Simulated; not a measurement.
# Changing one interface of NiSi2/Si/NiSi2, part 2 of 3

The clean NiSi2/Si/NiSi2 junction against two with a changed interface. Both electrodes are NiSi2 fluorite(111) turned by 180 degrees (type B); the barrier is Si diamond(111) (whole bilayers). In the first transport cell, after relaxation, the nearest pair of electrode and barrier is Si–Si at 2.37 Å, along the normal, at the lower face and Si–Si at 2.37 Å, along the normal, at the upper one. Added layers are forced onto the same net, whatever their own spacing. All share a net of side 3.854 Å, which strains the lower electrode by +0.4 % and the barrier by -0.4 %, against typed lattice constants near PBE's. The first steps treat the bulk electrodes alone.

PBE DFT, plane waves, PAW files (the session's first sound run).

So far, transmission at the Fermi level (a spin, zone mean): step 4 (the open system: T(E), inserted clean, atomic planes in the …) 0.106.

**5. Conductance, inserted clean, atomic planes in the barrier 6**

The conductance needs T(E) within ten thermal energies of the Fermi level, on steps under 1.5 kT, and a finer mesh (24×24), since the current can rest on few wavevectors.

The input, input.yaml:

```yaml
crystal:
  lattice:
    - [3.854, 0.0, 0.0]
    - [-1.927, 3.3376619062, 0.0]
    - [0.0, 0.0, 76.5171512243]
  atoms:
    - { symbol: Si, position: [0.0, 0.0, 0.0914827576] }
    - { symbol: Si, position: [0.33333333, 0.66666667, 0.1119476879] }
    - { symbol: Ni, position: [0.0, 0.0, 0.1223286877] }
    - { symbol: Si, position: [0.66666667, 0.33333333, 0.1327096875] }
    - { symbol: Si, position: [0.0, 0.0, 0.1531746178] }
    - { symbol: Ni, position: [0.66666667, 0.33333333, 0.1635556176] }
    - { symbol: Si, position: [0.33333333, 0.66666667, 0.1739366173] }
    - { symbol: Si, position: [0.66666667, 0.33333333, 0.1944015476] }
[... 44 atom lines left out ...]
    - { symbol: Si, position: [0.0, 0.0, 0.8672903125] }
    - { symbol: Ni, position: [0.66666667, 0.33333333, 0.8776713123] }
    - { symbol: Si, position: [0.33333333, 0.66666667, 0.8880523121] }
    - { symbol: Si, position: [0.66666667, 0.33333333, 0.9085172424] }
kpoints:
  mp_grid: { grid: [8, 8, 1] }
scf:
  occupations: { method: fermi_dirac, width: 0.1 }
  max_iter: 150
hamiltonian:
  xc: pbe
output:
  transmission:
    kmesh: [24, 24]
    e_range: [-0.26, 0.27]
    de: 0.0375
    leads: [[10, 13], [42, 45]]
```

The run is started by

```sh
> dft run input.yaml --threads 8 --pin off --max-ram 24576MiB --backend cpu --events-out ev --progress --plain --runs-dir out
```

The job ended after 3.5 min (8 threads of Arm Neoverse V2, shared host; peak memory 11 GiB).

This step gave:

| Quantity | Value |
| --- | --- |
| transmission at the Fermi level (a spin, zone mean) | 0.09748 |
| channels of the lower lead | 1.019 |
| channels of the upper lead | 1.019 |
| ballistic conductance of the lower lead | 6.23e14 S/m² |
| ballistic conductance of the upper lead | 6.23e14 S/m² |
| junction conductance | 5.33e13 S/m² |
| error estimates by source, in the log's order | 0, 0, 25.3, 15.7, 7.9 % |
| resistance-area product beyond the leads | 0.01714 Ω um² |

One spin. Transmission, zone mean against energy, zero at the Fermi level:

```
energy (eV)  transmission, zone mean
     -0.260                   0.0683
     -0.223                   0.0888
     -0.185                   0.0938
     -0.147                    0.118
     -0.110                    0.102
     -0.072                    0.117
     -0.035                    0.110
      0.003                   0.0975
      0.040                   0.0653
      0.077                   0.0611
      0.115                   0.0748
      0.152                   0.0897
      0.190                    0.101
      0.228                   0.0776
      0.265                   0.0812
```

One spin. Open channels, zone mean, lower lead = upper lead against energy, zero at the Fermi level:

```
energy (eV)  open channels, zone mean, lower lead = upper lead
     -0.260                                              0.842
     -0.223                                              0.894
     -0.185                                              0.894
     -0.147                                              0.936
     -0.110                                               1.01
     -0.072                                               1.01
     -0.035                                               1.03
      0.003                                               1.02
      0.040                                               1.06
      0.077                                               1.08
      0.115                                               1.13
      0.152                                               1.15
      0.190                                               1.16
      0.228                                               1.24
      0.265                                               1.28
```

Transmission over k1 and k2. At 0.0025 eV from the Fermi level; zeros and values more than six decades under the largest are shown at that floor.

log10 of the mean of each cell; the least values stand at a floor. Values, 12 rows by 16 columns:
```
-3.3 -2.8 -2.5 -2.7 -6.0 -6.0 -2.6 -2.5 -2.9 -3.4 -4.4 -5.4 -6.0 -6.0 -4.8 -4.5
-3.2 -2.4 -1.9 -1.2 -0.4 -2.7 -0.5 -1.1 -1.8 -2.3 -3.2 -5.6 -6.0 -6.0 -6.0 -5.3
-6.0 -3.1 -0.4 -0.6 -1.0 -1.3 -1.5 -1.1 -0.6 -1.0 -0.5 -6.0 -6.0 -6.0 -6.0 -6.0
-6.0 -6.0 -2.7 -1.8 -1.0 -0.6 -0.7 -0.6 -0.7 -1.1 -2.3 -4.5 -6.0 -6.0 -5.2 -5.2
-3.1 -2.5 -0.5 -1.5 -1.3 -0.5 -0.2 -0.1 -0.2 -0.5 -1.5 -1.4 -0.4 -2.3 -3.1 -4.0
-3.3 -2.6 -1.4 -0.6 -1.0 -0.6 -0.2 -0.5 -0.8 -0.2 -0.5 -0.9 -0.7 -0.9 -2.3 -3.0
-3.6 -3.2 -2.3 -1.2 -1.0 -0.9 -0.5 -0.1 -0.3 -0.1 -0.3 -0.7 -1.1 -0.9 -1.9 -2.6
-3.8 -4.5 -3.4 -3.0 -0.5 -2.5 -1.5 -0.8 -0.4 -0.3 -0.5 -0.8 -1.3 -2.2 -0.5 -3.1
-6.0 -6.0 -6.0 -6.0 -6.0 -6.0 -0.5 -1.1 -0.9 -1.1 -1.2 -1.0 -1.1 -1.2 -0.5 -6.0
-6.0 -6.0 -6.0 -6.0 -6.0 -6.0 -2.3 -1.2 -0.7 -1.0 -2.2 -1.8 -0.7 -0.8 -1.9 -2.8
-3.5 -4.8 -6.0 -6.0 -6.0 -5.1 -3.3 -2.6 -2.2 -2.0 -0.5 -6.0 -0.5 -2.0 -2.2 -2.6
-3.7 -3.7 -3.8 -6.0 -6.0 -5.3 -3.6 -3.7 -3.3 -3.0 -3.3 -6.0 -6.0 -3.4 -3.0 -3.3
```
Columns: k1 (b1) from -0.5 to 0.458; rows upwards: k2 (b2) from -0.5 to 0.458.

G = 5.3e13 S/m² (1/G = 0.0187 Ω µm²). The largest error estimate is 25 %, from the mesh across the current. In the worse lead the potential repeats within 10 meV, which the program lets pass, though it still puts 16 % of error on the junction's conductance through them. By hand, Landauer's formula with T at one energy: G = (e²/h) ΣT / A = 3.874e-5 S × 0.195 / 12.86 Å² = 5.9e13 S/m², with T summed over both spins. The printed value averages T over the Fermi window and is 0.91 times this.

**6. Relaxing the interfaces, 15 atoms, inserted 1 monolayer of La at the left face**

This step: PBE DFT, plane waves, PAW files.

System of this step: NiSi2/1 monolayer of La/Si/NiSi2. The cell holds 15 atoms: 12 Si, 2 Ni and 1 La. Its edges and angles: a = 3.854 Å, b = 3.854 Å, c = 37.218 Å, α = 90.0°, β = 90.0°, γ = 120.0°. Vacuum lies along c.

The new interface needs a relaxation of its own, since bond lengths at the faces set the dipole and the overlap. A short slab in vacuum serves: only the barrier and the layers next to it are taken over, and later cells can add or drop layers in the barrier's middle. The dipole correction removes the field that unlike faces would set up across the vacuum.

The input, input.yaml:

```yaml
crystal:
  lattice:
    - [3.854, 0.0, 0.0]
    - [-1.927, 3.3376619062, 0.0]
    - [0.0, 0.0, 37.2184552639]
  atoms:
    - { symbol: Si, position: [0.66666667, 0.33333333, 0.2149471262] }
    - { symbol: Si, position: [0.0, 0.0, 0.256952844] }
    - { symbol: Ni, position: [0.66666667, 0.33333333, 0.2779557029] }
    - { symbol: Si, position: [0.33333333, 0.66666667, 0.2989585618] }
    - { symbol: La, position: [0.66666667, 0.33333333, 0.3618661504] }
    - { symbol: Si, position: [0.66666667, 0.33333333, 0.4486510526] }
    - { symbol: Si, position: [0.0, 0.0, 0.4699176236] }
    - { symbol: Si, position: [0.0, 0.0, 0.5337173364] }
    - { symbol: Si, position: [0.33333333, 0.66666667, 0.5549839073] }
    - { symbol: Si, position: [0.33333333, 0.66666667, 0.6187836202] }
    - { symbol: Si, position: [0.66666667, 0.33333333, 0.6400501911] }
    - { symbol: Si, position: [0.66666667, 0.33333333, 0.7010414382] }
    - { symbol: Ni, position: [0.33333333, 0.66666667, 0.7220442971] }
    - { symbol: Si, position: [0.0, 0.0, 0.743047156] }
    - { symbol: Si, position: [0.33333333, 0.66666667, 0.7850528738] }
kpoints:
  mp_grid: { grid: [8, 8, 1] }
scf:
  occupations: { method: fermi_dirac, width: 0.1 }
  max_iter: 150
hamiltonian:
  xc: pbe
efield:
  axis: 3
  dipole_correction: true
relax:
  f_tol: 0.04
  max_steps: 60
output:
  forces: true
```

The job ended after 21 s (8 threads; peak memory 1.4 GiB; 2.5 min of CPU time).

Step by step:

```
step  energy less that of the first step (eV)  largest force component (eV/Å)
   1                                   0.0000                          0.8948
   2                                  -0.1182                          0.3945
   3                                  -0.1553                          0.2051
   4                                  -0.1646                          0.0983
   5                                  -0.1660                          0.0286
   6                                  -0.1660                          0.0286
```

The run keeps the 6 symmetry operations that it works with, so distortions that break them were not tested.

The atoms that moved most (Å):

```
atom     dx     dy      dz  length
Ni13  0.000  0.000   0.126   0.126
 Si4  0.000  0.000   0.120   0.120
 Si2  0.000  0.000  -0.120   0.120
Si14  0.000  0.000   0.098   0.098
 Si6  0.000  0.000  -0.093   0.093
 Si1  0.000  0.000   0.090   0.090
 Si7  0.000  0.000  -0.088   0.088
Si11  0.000  0.000  -0.081   0.081
```

Numbers from this step:

```
free energy               : -25558.0124 eV
Fermi energy              : 2.802 eV
work function, upper face : 5.355 eV
work function, lower face : 5.123 eV
dipole moment             : -0.01651 e·Å
dipole field              : -0.006239 V/Å
```

The largest force component on a free atom ends at 0.029 eV/Å. The work functions of the outer faces are 5.12 and 5.36 eV.

**7. The open system: T(E), inserted 1 monolayer of La at the left face, gap between the electrodes 14.87 Å**

This step: PBE DFT, plane waves, PAW files; ballistic transmission by layer matching between semi-infinite leads.

System of this step: NiSi2/1 monolayer of La/Si/NiSi2. The cell holds 57 atoms: 40 Si, 16 Ni and 1 La. Cell: a = 3.854 Å, b = 3.854 Å, c = 79.483 Å, α = 90.0°, β = 90.0°, γ = 120.0°. Regions: left electrode, 25 atoms (17 Si and 8 Ni); barrier, 7 atoms (1 La and 6 Si); right electrode, 25 atoms (17 Si and 8 Ni). Vacuum lies along c.

A wide window again for the changed junction, to set beside the clean one.

The input, input.yaml:

```yaml
crystal:
  lattice:
    - [3.854, 0.0, 0.0]
    - [-1.927, 3.3376619062, 0.0]
    - [0.0, 0.0, 79.4826414886]
  atoms:
    - { symbol: Si, position: [0.0, 0.0, 0.0880695441] }
    - { symbol: Si, position: [0.33333333, 0.66666667, 0.1077709297] }
    - { symbol: Ni, position: [0.0, 0.0, 0.1177646153] }
    - { symbol: Si, position: [0.66666667, 0.33333333, 0.1277583009] }
    - { symbol: Si, position: [0.0, 0.0, 0.1474596865] }
    - { symbol: Ni, position: [0.66666667, 0.33333333, 0.1574533721] }
    - { symbol: Si, position: [0.33333333, 0.66666667, 0.1674470577] }
    - { symbol: Si, position: [0.66666667, 0.33333333, 0.1871484432] }
[... 45 atom lines left out ...]
    - { symbol: Si, position: [0.33333333, 0.66666667, 0.8722416991] }
    - { symbol: Ni, position: [0.0, 0.0, 0.8822353847] }
    - { symbol: Si, position: [0.66666667, 0.33333333, 0.8922290703] }
    - { symbol: Si, position: [0.0, 0.0, 0.9119304559] }
kpoints:
  mp_grid: { grid: [8, 8, 1] }
scf:
  occupations: { method: fermi_dirac, width: 0.1 }
  max_iter: 150
hamiltonian:
  xc: pbe
output:
  transmission:
    kmesh: [12, 12]
    e_range: [-3, 3]
    de: 0.1
    leads: [[10, 13], [43, 46]]
  dos: { projected: true, e_range: [-6, 5], de: 0.05 }
  write_potential: true
  write_density: true
  volumetric_format: npy
  elf: true
```

Run time: 4.6 min. Hardware: 8 threads; peak memory 10 GiB; 33 min of CPU time.

Numbers from this step:

- free energy: -125132.2494 eV
- Fermi energy: 8.575 eV
- transmission at the Fermi level (a spin, zone mean): 0.08823
- channels of the lower lead: 1.076
- channels of the upper lead: 1.076
- potential step in the lower lead: 13.1 meV
- potential step in the upper lead: 10.6 meV

One spin. Transmission, zone mean against energy, zero at the Fermi level:

```
energy (eV)  transmission, zone mean
      -3.00                   0.0496
      -2.70                    0.240
      -2.40                    0.178
      -2.20                    0.242
      -2.10                    0.200
      -1.90                    0.120
      -1.80                    0.199
      -1.60                    0.123
      -1.30                   0.0738
      -1.00                   0.0411
      -0.70                   0.0510
      -0.40                    0.140
      -0.10                    0.107
       0.00                   0.0882
       0.10                   0.0304
       0.40                   0.0151
       0.70                   0.0375
       1.00                   0.0984
       1.30                   0.0878
       1.60                   0.0890
       1.90                   0.0387
       2.10                    0.241
       2.30                    0.460
       2.40                    0.452
       2.70                    0.412
       2.80                    0.452
       3.00                    0.402
```

One spin. Open channels, zone mean against energy, zero at the Fermi level:

```
energy (eV)  lower lead  upper lead
      -3.00        1.11        1.11
      -2.80        1.51        1.42
      -2.70        1.51        1.51
      -2.50        1.59        1.59
      -2.40        1.67        1.76
      -2.20        1.76        1.76
      -2.00        1.80        1.80
      -1.90        1.84        1.84
      -1.70        1.92        1.92
      -1.50        1.59        1.59
      -1.40        1.51        1.51
      -1.20        1.40        1.40
      -1.10        1.15        1.15
      -0.90        1.02        1.02
      -0.70       0.979       0.979
      -0.60       0.854       0.854
      -0.40       0.722       0.681
      -0.20       0.993       0.993
      -0.10        1.12        1.12
       0.00        1.08        1.08
       0.10        1.12        1.20
       0.20        1.16        1.16
       0.40        1.37        1.37
       0.60        1.59        1.59
       0.70        1.76        1.67
       0.90        1.97        1.84
       1.10        2.05        2.05
       1.20        1.84        1.92
       1.40        1.55        1.55
       1.50        1.40        1.47
       1.70       0.653       0.653
       1.90       0.701       0.701
       2.00        1.33        1.24
       2.20        2.74        2.74
       2.40        2.93        2.93
       2.50        2.92        2.83
       2.70        3.12        3.12
       2.80        3.25        3.25
       3.00        2.71        2.71
```

Transmission over k1 and k2. At 0.0000 eV from the Fermi level; zeros and values more than six decades under the largest are shown at that floor.

log10 of the mean of each cell; the least values stand at a floor. Values, 12 rows by 12 columns:
```
-3.2 -2.8 -2.9 -6.1 -6.1 -2.9 -2.8 -3.2 -4.2 -6.1 -6.1 -4.2
-6.1 -2.9 -2.1 -1.3 -3.8 -1.3 -2.1 -2.9 -6.1 -6.1 -6.1 -6.1
-6.1 -6.1 -1.3 -1.0 -0.6 -0.6 -1.0 -1.3 -6.1 -6.1 -6.1 -6.1
-6.1 -6.1 -3.8 -0.6 -0.3 -0.1 -0.3 -0.6 -3.8 -6.1 -6.1 -4.2
-3.2 -2.9 -1.3 -0.6 -0.1 -1.1 -1.1 -0.1 -0.6 -1.3 -2.9 -3.2
-3.7 -2.8 -2.1 -1.0 -0.3 -1.1 -1.2 -1.1 -0.3 -1.0 -2.1 -2.8
-3.2 -3.2 -2.9 -1.3 -0.6 -0.1 -1.1 -1.1 -0.1 -0.6 -1.3 -2.9
-6.1 -4.2 -6.1 -6.1 -3.8 -0.6 -0.3 -0.1 -0.3 -0.6 -3.8 -6.1
-6.1 -6.1 -6.1 -6.1 -6.1 -1.3 -1.0 -0.6 -0.6 -1.0 -1.3 -6.1
-6.1 -6.1 -6.1 -6.1 -6.1 -2.9 -2.1 -1.3 -3.8 -1.3 -2.1 -2.9
-3.2 -4.2 -6.1 -6.1 -4.2 -3.2 -2.8 -2.9 -6.1 -6.1 -2.9 -2.8
-3.7 -3.2 -6.1 -6.1 -6.1 -3.2 -3.7 -3.2 -6.1 -6.1 -6.1 -3.2
```
Columns: k1 (b1) from -0.5 to 0.417; rows upwards: k2 (b2) from -0.5 to 0.417.

Open channels of the lower lead over k1 and k2. At 0.0000 eV from the Fermi level.

Ten even steps from '0' (0.00) to '9' (3.00):
```
333003333003
033636330000
006966960000
003693963003
336636636633
333996669933
333663663663
030036939630
000006966960
000003363633
330033330033
330003330003
```
Columns: k1 (b1) from -0.5 to 0.417; rows upwards: k2 (b2) from -0.5 to 0.417.

Projected DOS an atom over height of the atomic layer and energy from the Fermi level. Layers: Si Si Ni Si Si Ni Si Si Ni Si Si Ni Si Si Ni Si Si Ni Si Si Ni Si Si Ni Si La Si Si Si Si Si Si Si Ni Si Si Ni Si Si Ni Si Si Ni Si Si Ni Si Si Ni Si Si Ni Si Si Ni Si Si; projections on atoms miss part of the total, and the computed bands can run out at the top of the range; a column is the mean of 4 neighbouring layers, the last of those left over.

Ten even steps from '_' (0.05 states/eV) to '@' (4.04 states/eV), each cell a mean:
```
____________......__________..
____________::....____..____..
__........__@@..__........__..
..__________@@______________..
..__________::______________..
______....__::______....______
____________________________..
____________..______________..
____________::______________..
____________..__..____________
..________....__..________..::
..________..........______....
..........::....::............
....::....--....--::....::....
::::--..::++....::==::::--::..
----##==--++......**====##--__
....--....::__....::....--::__
....::....::____..::....::..__
..::::::::::____..--::::::::__
..::::::::..______::::::::..__
__........________........____
______________________________
```
Columns: height of the atomic layer (Å) from 8.77 to 72.5 (not evenly spaced); rows upwards: energy from the Fermi level (eV) from -6 to 3.25.

Valence density in the ca plane at fractional y = 0.333, with atoms of Si and Ni and La within 0.2 Å of it. It is the smooth field of the valence electrons, not physical close to the nuclei.

Ten steps, logarithmic in the rise over the least value, from '0' (0 e/Å³) to '9' (30 e/Å³), each cell a mean:
```
10000001111111112211000122210000111110000000
10000001111111135531001233321001111110000000
10000001110111269962112333332111100110000000
10000001110111269962112333332111100110000000
10000001111111136631101333331001111110000000
10000001111111112211000123210000111110000000
11100111111100111111000011100000011110000011
11111111110000111111000000000000000110000111
11111111110000111111000000000000000110000112
11111111111000111111000001000000001110000011
```
Columns run along c (16.0 Å, from fractional 0.32 to 0.52 of the cell), rows up along a (3.9 Å). Atoms in or near the plane, at fractional coordinates: Si at (0.37, 0.67), Ni at (0.40, 0.67), La at (0.43, 0.67), Si at (0.47, 0.67).

ELF in the ca plane at fractional y = 0.333, with atoms of Si and Ni and La within 0.2 Å of it. It is the smooth field of the valence electrons, not physical close to the nuclei.

Values, 6 rows by 16 columns, each cell a mean:
```
0.36 0.17 0.40 0.62 0.55 0.32 0.26 0.33 0.44 0.74 0.28 0.71 0.72 0.59 0.13 0.33
0.23 0.03 0.28 0.38 0.56 0.31 0.41 0.24 0.67 0.42 0.54 0.83 0.38 0.47 0.06 0.05
0.26 0.04 0.31 0.45 0.57 0.29 0.34 0.25 0.65 0.57 0.49 0.82 0.44 0.51 0.07 0.08
0.41 0.28 0.44 0.60 0.50 0.38 0.33 0.40 0.32 0.60 0.18 0.59 0.75 0.60 0.18 0.49
0.56 0.59 0.54 0.32 0.31 0.52 0.56 0.53 0.26 0.16 0.08 0.19 0.53 0.51 0.38 0.82
0.53 0.52 0.52 0.37 0.35 0.51 0.54 0.51 0.22 0.21 0.08 0.27 0.61 0.54 0.34 0.77
```
Columns run along c (16.0 Å, from fractional 0.32 to 0.52 of the cell), rows up along a (3.9 Å). Atoms in or near the plane, at fractional coordinates: Si at (0.37, 0.67), Ni at (0.40, 0.67), La at (0.43, 0.67), Si at (0.47, 0.67).

Electrostatic potential energy in the ca plane at fractional y = 0.333, with atoms of Si and Ni and La within 0.2 Å of it. With pseudopotentials it is smooth inside the atoms' cores, unlike the true potential.

Ten even steps from '0' (-45 eV) to '9' (12 eV), each cell a mean:
```
99999999887889988889998765678999988899999999
99999999742478862268998521147998633589999999
89999998500058720027997224226898300279999999
89999998400048710017996225226897300169999999
89999998731378851158997411147998622589999999
99999999877789987789998754578999877899999999
99999999999999999999999888889999999999999999
88888888899999889988999999999999999989999988
88888888899999889988999999999999999889999988
88999988999999999999999988889999999999999999
```
Columns run along c (16.0 Å, from fractional 0.32 to 0.52 of the cell; values clipped at the 3rd and 97th percentile), rows up along a (3.9 Å). Atoms in or near the plane, at fractional coordinates: Si at (0.37, 0.67), Ni at (0.40, 0.67), La at (0.43, 0.67), Si at (0.47, 0.67).

At the Fermi level the transmission is 0.088, as a zone mean for one spin on this coarse mesh. In the worse lead the potential repeats within 13 meV, which the program lets pass.

[end of part 2 of 3]

[Logs are printed without paths, hosts, clocks, repeated set-up lines and the standing remarks that a program may print on its own settings, such as how far it seeks lower states.]

[Hosts, paths, dates, database ids (printed as entryN), source tags and the programs' standing remarks are cut or masked in the printed files.]
